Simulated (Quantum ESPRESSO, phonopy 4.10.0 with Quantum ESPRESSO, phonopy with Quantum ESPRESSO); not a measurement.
# MoS2, 1 layer: phonons by finite displacements, part 2 of 2

How does MoS2, 1 layer vibrate?

Quantum ESPRESSO 7.5; DFT LDA, plane waves, GBRV ultrasoft pseudopotentials (first level; the others are named where they enter).

So far. Step 4 (Force constants by phonopy, Quantum ESPRESSO LDA (own …): The lowest mode on the 3×3×1 mesh, acoustic ones at Γ apart, lies at 130 cm⁻¹.

### Step 7. From forces to phonons, Quantum ESPRESSO PBEsol (own cell) (continued)

Phonopy, no LO-TO term. Phonon branches along the path, in cm⁻¹:

| point | branch 1 | branch 2 | branch 3 | branch 4 | branch 5 | branch 6 | branch 7 | branch 8 | branch 9 |
| --- | --- | --- | --- | --- | --- | --- | --- | --- | --- |
| Γ | 0 | 0 | 0 | 286 | 286 | 386 | 386 | 407 | 472 |
| halfway | 92 | 112 | 180 | 297 | 324 | 360 | 379 | 413 | 428 |
| M | 160 | 169 | 235 | 310 | 332 | 354 | 368 | 391 | 408 |
| halfway | 173 | 178 | 229 | 322 | 330 | 345 | 378 | 385 | 402 |
| K | 181 | 185 | 235 | 324 | 337 | 337 | 378 | 384 | 396 |
| halfway | 108 | 132 | 193 | 303 | 329 | 355 | 380 | 411 | 416 |
| Γ | 0 | 0 | 0 | 286 | 286 | 386 | 386 | 407 | 472 |

The phonon density of states has structure finer than the step of the table below, so its rows give means over 20 cm⁻¹, whole bins alone (the curve runs from -10 to 497 cm⁻¹). Peaks (cm⁻¹: height): Mo 171.6: 0.0213, 229.0: 0.0217, 378.8: 0.0372, 410.6: 0.0188; S 168.5: 0.0138, 229.0: 0.0122, 334.2: 0.0722, 350.1: 0.0477, 378.8: 0.0511, 410.6: 0.0607.

Phonopy on the run's constants, 21x21x1 mesh, Gaussian sigma 3.6 cm-1. The phonon density of states by wavenumber; means over each step; values in 1/cm⁻¹/cell:

| wavenumber (cm⁻¹) | Mo | S |
| --- | --- | --- |
| 0 | 3.0e-4 | 2.0e-4 |
| 20 | 0.00137 | 9.4e-4 |
| 40 | 0.00251 | 0.00177 |
| 60 | 0.00318 | 0.00232 |
| 80 | 0.00413 | 0.00306 |
| 100 | 0.00552 | 0.00409 |
| 120 | 0.00694 | 0.00515 |
| 140 | 0.0101 | 0.00732 |
| 160 | 0.0181 | 0.0124 |
| 180 | 0.0158 | 0.00832 |
| 200 | 0.00482 | 0.00232 |
| 220 | 0.0135 | 0.00728 |
| 240 | 0.00558 | 0.00305 |
| 260 | 0 | 0 |
| 280 | 4.8e-6 | 0.00498 |
| 300 | 1.3e-4 | 0.0285 |
| 320 | 3.7e-4 | 0.0367 |
| 340 | 6.7e-4 | 0.0480 |
| 360 | 0.00414 | 0.0258 |
| 380 | 0.0268 | 0.0382 |
| 400 | 0.0145 | 0.0338 |
| 420 | 0.00716 | 0.0195 |
| 440 | 0.00222 | 0.00320 |
| 460 | 0.00181 | 0.00268 |
| 480 | 2.8e-4 | 4.2e-4 |

Harmonic thermodynamic functions per atom, summed by phonopy over a mesh off the zone centre; melting is ignored. Thermodynamic functions:

| T (K) | F_vib (meV/atom) | S (J/mol-atom/K) | C_V (J/mol-atom/K) |
| --- | --- | --- | --- |
| 0 | 54.72 | 0 | 0 |
| 50 | 54.5 | 1.274 | 2.492 |
| 100 | 53.03 | 4.643 | 8.113 |
| 200 | 43.7 | 13.42 | 17.12 |
| 300 | 25.63 | 21.18 | 20.87 |
| 400 | 0.32 | 27.44 | 22.51 |
| 500 | -30.86 | 32.56 | 23.34 |
| 600 | -66.89 | 36.86 | 23.81 |
| 700 | -107.1 | 40.55 | 24.1 |
| 800 | -150.8 | 43.79 | 24.3 |
| 900 | -197.7 | 46.66 | 24.43 |
| 1000 | -247.4 | 49.24 | 24.53 |

The highest optical mode at Γ goes from 478 cm⁻¹ in the first level to 473 cm⁻¹, in a cell 1.3 % larger, which alone would push it that way.

### Step 8. The two compared: Quantum ESPRESSO LDA GBRV ultrasoft 40 (own cell) and Quantum ESPRESSO PBEsol GBRV ultrasoft 40 (own cell)

Modes are matched by rank at each shared wavevector, so modes of unlike symmetry can be paired where their order differs.

Numbers from this step:

| Property | Result |
| --- | --- |
| root-mean-square difference | 5.08 cm⁻¹ |
| largest difference | 7.65 cm⁻¹ |
| root-mean-square difference on the path | 4.8 cm⁻¹ |
| largest difference on the path | 7.7 cm⁻¹ |

The 12 of 24 modes that differ most. Frequencies side by side:

| q (reciprocal lattice) | mode | Quantum ESPRESSO LDA GBRV ultrasoft 40 (own cell) (cm⁻¹) | Quantum ESPRESSO PBEsol GBRV ultrasoft 40 (own cell) (cm⁻¹) |
| --- | --- | --- | --- |
| 0 0 0 | 6 | 392.6 | 386 |
| 0 0 0 | 7 | 392.6 | 386 |
| 0 0 0 | 8 | 411.9 | 406.8 |
| 0 0 0 | 9 | 478.1 | 472.5 |
| 0.3333 0 0 | 6 | 358.8 | 353.8 |
| 0.3333 0 0 | 7 | 380.2 | 374.1 |
| 0.3333 0 0 | 8 | 412 | 405.8 |
| 0.3333 0 0 | 9 | 418.6 | 412 |
| 0.3333 0.3333 0 | 4 | 329.5 | 323.8 |
| 0.3333 0.3333 0 | 7 | 384.2 | 377.7 |
| 0.3333 0.3333 0 | 8 | 391.8 | 384.1 |
| 0.3333 0.3333 0 | 9 | 402.9 | 396 |

Lines: Quantum ESPRESSO LDA GBRV ultrasoft 40 (own cell). Phonon branches along the path, in cm⁻¹:

| point | branch 1 | branch 2 | branch 3 | branch 4 | branch 5 | branch 6 | branch 7 | branch 8 | branch 9 |
| --- | --- | --- | --- | --- | --- | --- | --- | --- | --- |
| Γ | 0 | 0 | 0 | 290 | 290 | 393 | 393 | 412 | 478 |
| halfway | 93 | 113 | 182 | 301 | 329 | 366 | 385 | 419 | 434 |
| M | 162 | 170 | 238 | 314 | 337 | 358 | 374 | 397 | 416 |
| halfway | 174 | 180 | 232 | 327 | 335 | 350 | 384 | 391 | 409 |
| K | 181 | 188 | 237 | 330 | 341 | 342 | 384 | 392 | 403 |
| halfway | 110 | 134 | 195 | 307 | 334 | 360 | 386 | 417 | 422 |
| Γ | 0 | 0 | 0 | 290 | 290 | 393 | 393 | 412 | 478 |

The same for Quantum ESPRESSO PBEsol GBRV ultrasoft 40 (own cell):

| point | branch 1 | branch 2 | branch 3 | branch 4 | branch 5 | branch 6 | branch 7 | branch 8 | branch 9 |
| --- | --- | --- | --- | --- | --- | --- | --- | --- | --- |
| Γ | 0 | 0 | 0 | 286 | 286 | 386 | 386 | 407 | 472 |
| M | 160 | 169 | 235 | 310 | 332 | 354 | 368 | 391 | 408 |
| K | 181 | 185 | 235 | 324 | 337 | 337 | 378 | 384 | 396 |
| Γ | 0 | 0 | 0 | 286 | 286 | 386 | 386 | 407 | 472 |

Differences on the mesh leave out the acoustic modes at Γ and count each listed wavevector once.

The largest difference on the solved modes is 7.7 cm⁻¹, 1.6 % of the first level's highest frequency, between 392 and 384 cm⁻¹ as paired by rank.

### Step 9. All levels side by side

Results and cost are set side by side.

No LO-TO term in any row. Ladder, by row:

| level | volume (Å³/atom) | highest (cm⁻¹) | mean (cm⁻¹) | softest on the mesh (cm⁻¹) | zero-point energy (eV/cell) | CPU time (s) | supercell |
| --- | --- | --- | --- | --- | --- | --- | --- |
| Quantum ESPRESSO LDA GBRV ultrasoft 40 (own cell) | 50.94 | 478.1 | 298.7 | 129.9 | 0.1666 | 8533 | 3x3x1 |
| Quantum ESPRESSO PBEsol GBRV ultrasoft 40 (own cell) | 51.59 | 472.5 | 294.3 | 128.6 | 0.1642 | 7872 | 3x3x1 |

The highest mode spans 472.5 to 478.1 cm⁻¹ over the rows.

### Step 10. Results

```
space group after relaxation                                                     : P-6m2
highest optical zone-centre mode (no LO-TO term) (first level)                   : 478.1 cm⁻¹
lowest mode on the q mesh (acoustic ones at the zone centre apart) (first level) : 129.9 cm⁻¹
zero-point energy per atom (first level)                                         : 55.5 meV
heat capacity at 300 K (first level)                                             : 20.8 J/(mol atoms K)
highest frequency, Quantum ESPRESSO LDA GBRV ultrasoft 40 (own cell)             : 478.1 cm⁻¹
highest frequency, Quantum ESPRESSO PBEsol GBRV ultrasoft 40 (own cell)          : 472.5 cm⁻¹
```

What this shows: Each in its own relaxed cell, Quantum ESPRESSO PBEsol GBRV ultrasoft 40 misses Quantum ESPRESSO LDA GBRV ultrasoft 40 by 1.1 % of its highest frequency (root mean square). With Quantum ESPRESSO LDA, MoS2 is stable on the wavevectors solved, and its spectrum reaches 478 cm⁻¹. Where modes are paired by rank, a crossing of modes can hide larger changes than these shares show. These are harmonic frequencies at zero temperature: anharmonic shifts and linewidths and thermal expansion are left out. The sheet is repeated along c with vacuum between and no cut of the Coulomb interaction; the bending branch near Γ is rough. The cell holds a single layer. Volumes include the vacuum, so their changes are changes of area.

Source: calculation with phonopy 4.10.0 with Quantum ESPRESSO.

Measured cost of this study's runs, whether or not they are used above (Quantum ESPRESSO, MoS2), all on 4 threads of Arm Neoverse V2, shared host:

| run | level | atoms | k-mesh | supercell | wall time |
| --- | --- | --- | --- | --- | --- |
| relax cell and atoms | LDA | 3 | 9×9×1 | – | 1.9 min |
| forces on displaced supercells | LDA | 3 in the unit cell | 3×3×1 | 3×3×1 | 34 min |
| forces on displaced supercells | PBEsol | 3 in the unit cell | 3×3×1 | 3×3×1 | 31 min |

[Host names and launcher messages were left out of these logs when they were recorded.]

[Logs are printed without paths, hosts, clocks, repeated set-up lines and the standing remarks that a program may print on its own settings, such as how far it seeks lower states.]

[Hosts, paths, dates, database ids (printed as entryN), source tags and the programs' standing remarks are cut or masked in the printed files.]
